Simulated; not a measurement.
# Simulated STM of Nb(100)-(2x1) missing row

Wanted: filled- and empty-state images of Nb(100)-(2x1) missing row.

Method: plane-wave DFT, PBE, built-in PAW, in the first sound run; inputs show where later runs differ.

**1. The starting structure**

The cell holds 9 atoms: 9 Nb. Cell: a = 6.600 Å, b = 3.300 Å, c = 23.600 Å, α = 90.0°, β = 90.0°, γ = 90.0°. Vacuum lies along c.

Coordinates:

```cif
data_structure
_symmetry_space_group_name_H-M 'P 1'
_symmetry_Int_Tables_number 1
_cell_length_a 6.6000
_cell_length_b 3.3000
_cell_length_c 23.6000
_cell_angle_alpha 90.000
_cell_angle_beta 90.000
_cell_angle_gamma 90.000
_cell_volume 514.01
loop_
_atom_site_label
_atom_site_type_symbol
_atom_site_fract_x
_atom_site_fract_y
_atom_site_fract_z
_atom_site_occupancy
Nb1 Nb 0.00000 0.00000 0.36017 1
Nb2 Nb 0.50000 0.00000 0.36017 1
Nb3 Nb 0.25000 0.50000 0.43008 1
Nb4 Nb 0.75000 0.50000 0.43008 1
Nb5 Nb 0.00000 0.00000 0.50000 1
Nb6 Nb 0.50000 0.00000 0.50000 1
Nb7 Nb 0.25000 0.50000 0.56992 1
Nb8 Nb 0.75000 0.50000 0.56992 1
Nb9 Nb 0.00000 0.00000 0.63983 1
```

**2. Relaxing the slab**

The structure is relaxed first, because levels and dipoles at a surface follow the positions of the outer atoms.

Contents of input.yaml:

```yaml
crystal:
  lattice:
    - [6.6, 0.0, 0.0]
    - [0.0, 3.3, 0.0]
    - [0.0, 0.0, 23.6]
  atoms:
    - { symbol: Nb, position: [0.0, 0.0, 0.3601694915] }
    - { symbol: Nb, position: [0.5, 0.0, 0.3601694915] }
    - { symbol: Nb, position: [0.25, 0.5, 0.4300847458] }
    - { symbol: Nb, position: [0.75, 0.5, 0.4300847458] }
    - { symbol: Nb, position: [0.0, 0.0, 0.5] }
    - { symbol: Nb, position: [0.5, 0.0, 0.5] }
    - { symbol: Nb, position: [0.25, 0.5, 0.5699152542] }
    - { symbol: Nb, position: [0.75, 0.5, 0.5699152542] }
    - { symbol: Nb, position: [0.0, 0.0, 0.6398305085] }
kpoints:
  mp_grid: { grid: [4, 8, 1] }
hamiltonian:
  xc: pbe
scf:
  occupations: { method: fermi_dirac, width: 0.1 }
  convergence: { dr2_threshold: 1.0e-08 }
efield:
  axis: 3
  dipole_correction: true
  ramp_position: 0.97
  ramp_width: 0.06
relax:
  f_tol: 0.015
  max_steps: 90
  constraints: [{ sites: [0, 1, 2, 3] }]
output:
  write_potential: true
  write_density: true
  volumetric_format: npy
```

The run is started by

```console
$ dft run input.yaml --threads 2 --pin off --max-ram 3072MiB --backend cpu --events-out ev --progress --plain --runs-dir out
```

Numbers of over 12 decimals in the logs are rounded to 6 here.

The log of the run:

```text
Engine: dft, aarch64-unknown-linux-gnu
Pseudopotentials: kind: paw
Pseudopotential: Nb, paw, valence charge 13, recommended cutoff 420 eV (normal), Nb.paw
Functional definition: PBE
  parameter kappa = 0.804
  parameter beta = 0.066725
  exchange = pbe_x(kappa = kappa, mu = beta*pi^2/3)
  correlation = pbe_c(beta = beta)
Crystal: 9 atoms, lattice volume = 514.008 Å³
Basis set: ecut = 420 eV, 10107 PW (Γ), exchange–correlation on 90×48×320 points (8 copies of the dense FFT grid, shifted against one another)
Bands: 71, of which v1, the nominal top of the filled ones, is band 59 counted from 1 (58 counted from 0)
Symmetry: 4 space group operations
Space group: Pmm2 (ITA 25), of the structure as read, at distance tolerance 8.0e-5 Å
k-points: 15 of 32
Non-local potential: Nb, projectors of the file, l = 0: 3, l = 1: 2, l = 2: 2, l = 3: 1
PAW form: soft (Blöchl's): semilocal exchange-correlation on the pseudo side does not see the compensation charge
PAW one-centre angular grid: Nb, 590 points (default); XC on 64 Gauss nodes
Initial density: superposition of atomic densities (neutral atoms: chi_scale 0, normalization atom), corrected by the library's trained network
Initial wavefunctions: pseudopotential atomic-orbital guess
Functional: x = pbe(κ = 0.804, μ = 0.219515), c = pbe(β = 0.066725)
SCF iter   1: F=—  HF=-40963.557570 eV  |F-HF|=—  |Δ(HF+E_count)|=         —  Δρ=7.59e-3  dr2=4.88e0  ethr=1.77e-3  p=0.040 e·Å  D=1.40e-2 V/Å  ΔV_dip=-0.33 eV  dr2_dipole=1.29e0  V_vac-E_F(+/−)=3.68/4.01 eV  ⟨swp⟩=9.9  Hψ=5142  notcnv=0
efield: sawtooth ramp at fractional position 0.9700 (set: `efield.ramp_position`, or a place that a band, a saddle search or an elastic batch's reference lends), width 0.0600; the density the first Hamiltonian is built on has a dipole p = 0.040 e·Å; the dipole correction subtracts the counter field D = 1.40e-2 V/Å, which shifts the + side's vacuum level by -0.33 eV against the − side's; the planar-averaged density in the ramp window peaks in size at 2.6e-5 e/Å³
preconditioner: auto → LDOS  [metal: Δε(μ)=0.012 eV  Ē_g=2.883 eV  σ=0.100 eV  W_gap=0.03  n_scr=78 (ndim 8)  ℏωp=11.0 eV  f_vac=0.576  D(μ)=12.52/eV (n_scr^D=72)  β→1.0]
SCF iter   2: F=—  HF=-40963.453634 eV  |F-HF|=—  |Δ(HF+E_count)|=   1.04e-1  Δρ=3.83e-3  dr2=6.75e-1  ethr=1.77e-3  p=0.011 e·Å  D=3.80e-3 V/Å  ΔV_dip=-0.09 eV  dr2_dipole=1.05e-1  V_vac-E_F(+/−)=3.52/3.61 eV  ⟨swp⟩=2.7  Hψ=1339  notcnv=0
SCF iter   3: F=—  HF=-40963.432218 eV  |F-HF|=—  |Δ(HF+E_count)|=   2.14e-2  Δρ=6.57e-4  dr2=1.89e-2  ethr=5.77e-4  p=0.024 e·Å  D=8.46e-3 V/Å  ΔV_dip=-0.20 eV  dr2_dipole=6.24e-3  V_vac-E_F(+/−)=3.52/3.72 eV  ⟨swp⟩=2.0  Hψ=1200  notcnv=0
SCF iter   4: F=—  HF=-40963.433425 eV  |F-HF|=—  |Δ(HF+E_count)|=   1.21e-3  Δρ=1.84e-4  dr2=3.95e-4  ethr=1.61e-5  p=0.025 e·Å  D=8.83e-3 V/Å  ΔV_dip=-0.21 eV  dr2_dipole=1.22e-6  V_vac-E_F(+/−)=3.50/3.71 eV  ⟨swp⟩=1.8  Hψ=1196  notcnv=0
SCF iter   5: F=—  HF=-40963.433493 eV  |F-HF|=—  |Δ(HF+E_count)|=   6.82e-5  Δρ=6.35e-5  dr2=7.77e-5  ethr=3.37e-7  p=0.027 e·Å  D=9.35e-3 V/Å  ΔV_dip=-0.22 eV  dr2_dipole=1.70e-5  V_vac-E_F(+/−)=3.49/3.71 eV  ⟨swp⟩=3.1  Hψ=1567  notcnv=0
SCF iter   6: F=—  HF=-40963.433524 eV  |F-HF|=—  |Δ(HF+E_count)|=   3.10e-5  Δρ=3.37e-5  dr2=2.16e-5  ethr=6.64e-8  p=0.028 e·Å  D=9.69e-3 V/Å  ΔV_dip=-0.23 eV  dr2_dipole=2.29e-6  V_vac-E_F(+/−)=3.49/3.72 eV  ⟨swp⟩=2.0  Hψ=1427  notcnv=0
SCF iter   7: F=—  HF=-40963.433523 eV  |F-HF|=—  |Δ(HF+E_count)|=   1.28e-6  Δρ=8.11e-6  dr2=1.23e-6  ethr=1.84e-8  p=0.028 e·Å  D=9.86e-3 V/Å  ΔV_dip=-0.23 eV  dr2_dipole=1.43e-8  V_vac-E_F(+/−)=3.49/3.72 eV  ⟨swp⟩=2.0  Hψ=1419  notcnv=0
SCF iter   8: F=—  HF=-40963.433505 eV  |F-HF|=—  |Δ(HF+E_count)|=   1.80e-5  Δρ=3.89e-6  dr2=2.33e-7  ethr=1.05e-9  p=0.028 e·Å  D=9.94e-3 V/Å  ΔV_dip=-0.23 eV  dr2_dipole=7.55e-9  V_vac-E_F(+/−)=3.49/3.72 eV  ⟨swp⟩=3.1  Hψ=1779  notcnv=0
SCF iter   9: F=—  HF=-40963.433505 eV  |F-HF|=—  |Δ(HF+E_count)|=   6.70e-8  Δρ=1.17e-6  dr2=1.77e-8  ethr=1.99e-10  p=0.028 e·Å  D=9.97e-3 V/Å  ΔV_dip=-0.24 eV  dr2_dipole=3.48e-9  V_vac-E_F(+/−)=3.49/3.72 eV  ⟨swp⟩=2.1  Hψ=1557  notcnv=0
SCF iter  10: F=-40963.433505 eV  HF=-40963.433505 eV  |F-HF|=8.29e-10  |Δ(HF+E_count)|=   1.13e-8  Δρ=4.39e-7  dr2=1.92e-9  ethr=8.55e-12  p=0.028 e·Å  D=9.97e-3 V/Å  ΔV_dip=-0.24 eV  dr2_dipole=2.13e-10  V_vac-E_F(+/−)=3.49/3.73 eV  ⟨swp⟩=10.3  Hψ=7586  notcnv=0
SCF 1 converged in 10 iterations: F = -40963.433505 eV  dr2 = 1.92e-9
  greatest PAW one-centre occupation: 0.998 electrons in one spin orbital (limit 2), on the Nb atom at site 4 (counted from 0), in its partial waves of l = 0
relax step   1: F+E_penalty+E_count = -40963.43350517 eV  Δ(F+E_penalty+E_count) = +0.000e0 eV  max|allowed force component| = 2.075e0 eV/Å  Δτ_max = 0.0000 Å  (10 SCF iters, accepted)
Initial density: handed on by an earlier stage of this run
Initial wavefunctions: those handed on with the density
iter 1 solved again at ethr=1.64e-3 eV; its pass at ethr=3.10e-3 eV (dr2=1.92e0 eV) is discarded
SCF iter   1: F=—  HF=-40963.934829 eV  |F-HF|=—  |Δ(HF+E_count)|=         —  Δρ=9.48e-3  dr2=2.35e0  ethr=1.64e-3  p=0.028 e·Å  D=9.97e-3 V/Å  ΔV_dip=-0.24 eV  dr2_dipole=4.02e-1  V_vac-E_F(+/−)=3.53/3.76 eV  ⟨swp⟩=1.3  Hψ=3430  notcnv=0
efield: sawtooth ramp at fractional position 0.9700 (set: `efield.ramp_position`, or a place that a band, a saddle search or an elastic batch's reference lends), width 0.0600; the density the first Hamiltonian is built on has a dipole p = 0.028 e·Å; the dipole correction subtracts the counter field D = 9.97e-3 V/Å, which shifts the + side's vacuum level by -0.24 eV against the − side's; the planar-averaged density in the ramp window peaks in size at 8.9e-7 e/Å³
preconditioner: auto → LDOS  [metal: Δε(μ)=0.036 eV  Ē_g=2.906 eV  σ=0.100 eV  W_gap=0.09  n_scr=78 (ndim 8)  ℏωp=11.0 eV  f_vac=0.581  D(μ)=12.63/eV (n_scr^D=72)  β→1.0]
SCF iter   2: F=—  HF=-40963.811345 eV  |F-HF|=—  |Δ(HF+E_count)|=   1.23e-1  Δρ=3.05e-3  dr2=8.34e-2  ethr=1.64e-3  p=0.027 e·Å  D=9.58e-3 V/Å  ΔV_dip=-0.23 eV  dr2_dipole=2.08e-4  V_vac-E_F(+/−)=3.50/3.72 eV  ⟨swp⟩=2.6  Hψ=1489  notcnv=0
SCF iter   3: F=—  HF=-40963.808752 eV  |F-HF|=—  |Δ(HF+E_count)|=   2.59e-3  Δρ=1.40e-3  dr2=3.80e-2  ethr=7.13e-5  p=0.020 e·Å  D=6.91e-3 V/Å  ΔV_dip=-0.16 eV  dr2_dipole=1.19e-3  V_vac-E_F(+/−)=3.57/3.73 eV  ⟨swp⟩=3.0  Hψ=2102  notcnv=0
[...]
SCF iter   8: F=—  HF=-40963.791020 eV  |F-HF|=—  |Δ(HF+E_count)|=   1.99e-5  Δρ=5.99e-6  dr2=5.64e-7  ethr=1.77e-9  p=0.017 e·Å  D=5.99e-3 V/Å  ΔV_dip=-0.14 eV  dr2_dipole=5.69e-8  V_vac-E_F(+/−)=3.58/3.72 eV  ⟨swp⟩=3.1  Hψ=2155  notcnv=0
SCF iter   9: F=—  HF=-40963.791020 eV  |F-HF|=—  |Δ(HF+E_count)|=   9.57e-8  Δρ=1.52e-6  dr2=2.35e-8  ethr=4.82e-10  p=0.017 e·Å  D=5.96e-3 V/Å  ΔV_dip=-0.14 eV  dr2_dipole=9.43e-10  V_vac-E_F(+/−)=3.58/3.72 eV  ⟨swp⟩=2.3  Hψ=1771  notcnv=0
SCF iter  10: F=-40963.791021 eV  HF=-40963.791021 eV  |F-HF|=4.90e-9  |Δ(HF+E_count)|=   2.80e-8  Δρ=5.05e-7  dr2=1.95e-9  ethr=8.55e-12  p=0.017 e·Å  D=5.95e-3 V/Å  ΔV_dip=-0.14 eV  dr2_dipole=1.68e-12  V_vac-E_F(+/−)=3.58/3.72 eV  ⟨swp⟩=10.3  Hψ=7577  notcnv=0
SCF 3 converged in 10 iterations: F = -40963.791021 eV  dr2 = 1.95e-9
relax step   3: F+E_penalty+E_count = -40963.79102053 eV  Δ(F+E_penalty+E_count) = +1.335e-2 eV  max|allowed force component| = 3.765e-1 eV/Å  Δτ_max = 0.1946 Å  (10 SCF iters, rejected (line search))
[...]
relax step   4: F+E_penalty+E_count = -40963.82706272 eV  Δ(F+E_penalty+E_count) = -2.270e-2 eV  max|allowed force component| = 7.799e-2 eV/Å  Δτ_max = 0.0973 Å  (9 SCF iters, accepted)
[...]
relax step   5: F+E_penalty+E_count = -40963.82767368 eV  Δ(F+E_penalty+E_count) = -6.110e-4 eV  max|allowed force component| = 2.803e-2 eV/Å  Δτ_max = 0.0079 Å  (7 SCF iters, accepted)
SCF iter   1: F=—  HF=-40963.827938 eV  |F-HF|=—  |Δ(HF+E_count)|=         —  Δρ=2.89e-4  dr2=1.83e-3  ethr=3.89e-6  p=0.017 e·Å  D=6.10e-3 V/Å  ΔV_dip=-0.14 eV  dr2_dipole=9.08e-5  V_vac-E_F(+/−)=3.57/3.72 eV  ⟨swp⟩=2.0  Hψ=1707  notcnv=0
efield: sawtooth ramp at fractional position 0.9700 (set: `efield.ramp_position`, or a place that a band, a saddle search or an elastic batch's reference lends), width 0.0600; the density the first Hamiltonian is built on has a dipole p = 0.017 e·Å; the dipole correction subtracts the counter field D = 6.10e-3 V/Å, which shifts the + side's vacuum level by -0.14 eV against the − side's; the planar-averaged density in the ramp window peaks in size at 7.0e-7 e/Å³
preconditioner: auto → LDOS  [metal: Δε(μ)=0.020 eV  Ē_g=2.938 eV  σ=0.100 eV  W_gap=0.05  n_scr=78 (ndim 8)  ℏωp=11.0 eV  f_vac=0.584  D(μ)=12.40/eV (n_scr^D=68)  β→1.0]
SCF iter   2: F=—  HF=-40963.827796 eV  |F-HF|=—  |Δ(HF+E_count)|=   1.42e-4  Δρ=9.47e-5  dr2=1.69e-4  ethr=1.56e-6  p=0.017 e·Å  D=6.04e-3 V/Å  ΔV_dip=-0.14 eV  dr2_dipole=3.41e-5  V_vac-E_F(+/−)=3.58/3.72 eV  ⟨swp⟩=2.0  Hψ=1315  notcnv=0
SCF iter   3: F=—  HF=-40963.827806 eV  |F-HF|=—  |Δ(HF+E_count)|=   9.71e-6  Δρ=4.73e-5  dr2=3.95e-5  ethr=1.44e-7  p=0.017 e·Å  D=6.02e-3 V/Å  ΔV_dip=-0.14 eV  dr2_dipole=2.58e-7  V_vac-E_F(+/−)=3.58/3.72 eV  ⟨swp⟩=2.6  Hψ=1723  notcnv=0
SCF iter   4: F=—  HF=-40963.827796 eV  |F-HF|=—  |Δ(HF+E_count)|=   1.02e-5  Δρ=1.37e-5  dr2=3.04e-6  ethr=3.38e-8  p=0.017 e·Å  D=6.01e-3 V/Å  ΔV_dip=-0.14 eV  dr2_dipole=1.20e-7  V_vac-E_F(+/−)=3.58/3.72 eV  ⟨swp⟩=2.2  Hψ=1559  notcnv=0
SCF iter   5: F=—  HF=-40963.827780 eV  |F-HF|=—  |Δ(HF+E_count)|=   1.61e-5  Δρ=3.28e-6  dr2=1.86e-7  ethr=2.60e-9  p=0.017 e·Å  D=6.01e-3 V/Å  ΔV_dip=-0.14 eV  dr2_dipole=4.84e-10  V_vac-E_F(+/−)=3.58/3.72 eV  ⟨swp⟩=2.1  Hψ=1466  notcnv=0
SCF iter   6: F=—  HF=-40963.827780 eV  |F-HF|=—  |Δ(HF+E_count)|=   5.04e-8  Δρ=8.86e-7  dr2=1.29e-8  ethr=1.59e-10  p=0.017 e·Å  D=6.00e-3 V/Å  ΔV_dip=-0.14 eV  dr2_dipole=7.55e-11  V_vac-E_F(+/−)=3.58/3.72 eV  ⟨swp⟩=2.0  Hψ=1405  notcnv=0
SCF iter   7: F=-40963.827780 eV  HF=-40963.827780 eV  |F-HF|=7.28e-11  |Δ(HF+E_count)|=   7.04e-9  Δρ=2.65e-7  dr2=7.85e-10  ethr=8.55e-12  p=0.017 e·Å  D=6.00e-3 V/Å  ΔV_dip=-0.14 eV  dr2_dipole=5.60e-11  V_vac-E_F(+/−)=3.58/3.72 eV  ⟨swp⟩=9.4  Hψ=7110  notcnv=0
SCF 6 converged in 7 iterations: F = -40963.827780 eV  dr2 = 7.85e-10
relax step   6: F+E_penalty+E_count = -40963.82777964 eV  Δ(F+E_penalty+E_count) = -1.060e-4 eV  max|allowed force component| = 1.266e-2 eV/Å  Δτ_max = 0.0055 Å  (7 SCF iters, accepted)
NSCF: frozen V_eff on 15 k-points
the band table was solved once a step of the walk had ended and its energy, with any forces and stress, was formed, with the checks that follow a solve (4895 applications of the Hamiltonian). They found nothing against the state; the energy, forces and stress were not computed again (output.eigenvalues in the input reference)
WARN: The output density's exchange-correlation potential varies sharply where the density is thin. Do not read a vacuum level from v_tot or v_xc, or from such a field of the output density. On a cell that repeats whose density bears no net charge and no dipole along the vacuum's axis use v_es (v_loc + v_h of the components); under efield.dipole_correction with no amplitude use v_es + v_field, which holds any externa [...]
SCF converged after 7 iterations
Free energy (F): -40963.827780 eV
Harris-Foulkes:  -40963.827780 eV  (|F-HF|=7.28e-11)
Internal energy: -40963.420277 eV  (E = F + TS)
E sigma→0 (E₀):  -40963.624028 eV
Entropy (-TS):   -0.407503 eV (-45.278 meV/atom)
Fermi energy:    3.287744 eV
Dipole field:    D = 0.005993 V/Å  (p = 0.017024 e·Å, saw-weighted, corrected)
Work function:   Φ+ = 3.5768 eV   Φ− = 3.7182 eV
Levels:          The Fermi level and band energies are counted from a zero that moves with the ramp; work functions are not
--- Per-component energies (eV) ---
  E_band       = -2330.433745
  E_kinetic    = 3539.407093
  E_local      = -111791.485251  (includes V_loc(G=0)·N_el)
  E_nonlocal   = 1085.470810
  E_hartree    = 53854.991555
  E_xc         = -1570.393065
  E_vxc        = -1903.668705  (∫ρ·V_xc dr)
  E_paw        = -27661.923913  (= ΣΔE_a)
  E_vpaw       = -970.428867  (= ΣTr[D̂ρ^β])
  E_aug_tail   = 0.000060  (compensation charges beyond the density's cutoff)
  E_efield     = 0.000051  (sawtooth field / dipole correction)
  E_vefield    = 0.284456  (∫n·V_field dr)
  E_ewald      = 41580.512383
  E_smearing   = -0.407503  (= −TS)
  E_closure    = 0.000000  (closes the sum)
  Σ components = -40963.827780   (vs F -40963.827780, Δ=0.00e0)
--- Forces (eV/Å), atoms counted from 1 ---
  atom   1  Nb     0.00000000     0.00000000     0.99732527
  atom   2  Nb     0.00000000     0.00000000     1.12284425
  atom   3  Nb     0.11400206     0.00000000    -1.05260751
  atom   4  Nb    -0.11400206     0.00000000    -1.05260751
  atom   5  Nb     0.00000000     0.00000000    -0.00926575
  atom   6  Nb     0.00000000     0.00000000    -0.01265827
  atom   7  Nb    -0.00087128     0.00000000     0.00135009
  atom   8  Nb     0.00087128     0.00000000     0.00135009
  atom   9  Nb     0.00000000     0.00000000     0.00427862
  max |Σ_I F_I| component: 9.28e-6 eV/Å
--- Band table (eV; the first three rows and the last of 15) ---
  k-point 0: bands = [... 55 lower, 3.2506, 3.4008, 3.4589, 3.4648, 3.4752, 3.7162, 3.7512, 3.7681, ... 8 higher]
  k-point 1: bands = [... 55 lower, 3.0955, 3.2763, 3.2977, 3.5057, 3.6754, 3.7835, 3.8012, 4.0037, ... 8 higher]
  k-point 2: bands = [... 55 lower, 2.8075, 2.9848, 2.9891, 3.3326, 3.5808, 3.6289, 3.8248, 3.8777, ... 8 higher]
  k-point 14: bands = [... 55 lower, 2.9072, 3.0654, 3.2415, 3.3677, 3.4132, 3.5891, 3.6237, 4.1246, ... 8 higher]
--- Relaxed structure (6 steps of the walk, 5 accepted, 0 SCFs on fresh bases) ---
  F+E_penalty+E_count = -40963.82777964 eV   max|allowed force component| = 1.266e-2 eV/Å
  atoms:
    - { symbol: Nb, position: [0.0, 0.0, 0.3601694915] }
    - { symbol: Nb, position: [0.5, 0.0, 0.3601694915] }
    - { symbol: Nb, position: [0.25, 0.5, 0.4300847458] }
    - { symbol: Nb, position: [0.750000, 0.5, 0.4300847458] }
    - { symbol: Nb, position: [0.0, 0.0, 0.496961] }
    - { symbol: Nb, position: [0.5, 0.0, 0.499547] }
    - { symbol: Nb, position: [0.242633, 0.5, 0.570424] }
    - { symbol: Nb, position: [0.757367, 0.5, 0.570424] }
    - { symbol: Nb, position: [0.0, 0.0, 0.627487] }
```

Elapsed: 4.5 min, on 2 threads of Arm Neoverse N1, shared host; peak memory 0.93 GiB; 8.9 min of CPU time.

Step by step:

```tsv
step	energy less that of the first step (eV)	largest force component (eV/Å)
1	0.0000	2.0752
2	-0.3709	0.3604
3	-0.3575	0.3765
4	-0.3936	0.0780
5	-0.3942	0.0280
6	-0.3943	0.0127
```

Relaxation step 3 was tried and not accepted.

The run keeps the 4 symmetry operations that it works with, so distortions that break them were not tested.

The atoms that moved most (Å):

```tsv
atom	dx	dy	dz	length
Nb9	0.000	0.000	-0.291	0.291
Nb5	0.000	0.000	-0.072	0.072
Nb7	-0.049	0.000	0.012	0.050
Nb8	0.049	0.000	0.012	0.050
Nb6	0.000	0.000	-0.011	0.011
```

Final coordinates:

```cif
data_structure
_symmetry_space_group_name_H-M 'P 1'
_symmetry_Int_Tables_number 1
_cell_length_a 6.6000
_cell_length_b 3.3000
_cell_length_c 23.6000
_cell_angle_alpha 90.000
_cell_angle_beta 90.000
_cell_angle_gamma 90.000
_cell_volume 514.01
loop_
_atom_site_label
_atom_site_type_symbol
_atom_site_fract_x
_atom_site_fract_y
_atom_site_fract_z
_atom_site_occupancy
Nb1 Nb 0.00000 0.00000 0.36017 1
Nb2 Nb 0.50000 0.00000 0.36017 1
Nb3 Nb 0.25000 0.50000 0.43008 1
Nb4 Nb 0.75000 0.50000 0.43008 1
Nb5 Nb 0.00000 0.00000 0.49696 1
Nb6 Nb 0.50000 0.00000 0.49955 1
Nb7 Nb 0.24263 0.50000 0.57042 1
Nb8 Nb 0.75737 0.50000 0.57042 1
Nb9 Nb 0.00000 0.00000 0.62749 1
```

Numbers from this step:

* energy at zero smearing: -40963.6240 eV
* work function, upper face: 3.577 eV
* work function, lower face: 3.718 eV
* dipole along the normal: 0.01702 e·Å
* step between the vacuum levels: -0.1414 eV

The relaxation took 6 steps and lowered the energy by 0.39 eV; the largest force on the free atoms ends at 0.013 eV/Å.

The work function of the upper face is 3.58 eV.

(Part 1 of 3 ends here.)

[Logs are printed without paths, hosts, clocks, repeated set-up lines and the standing remarks that a program may print on its own settings, such as how far it seeks lower states.]

[Hosts, paths, dates, database ids (printed as entryN), source tags and the programs' standing remarks are cut or masked in the printed files.]
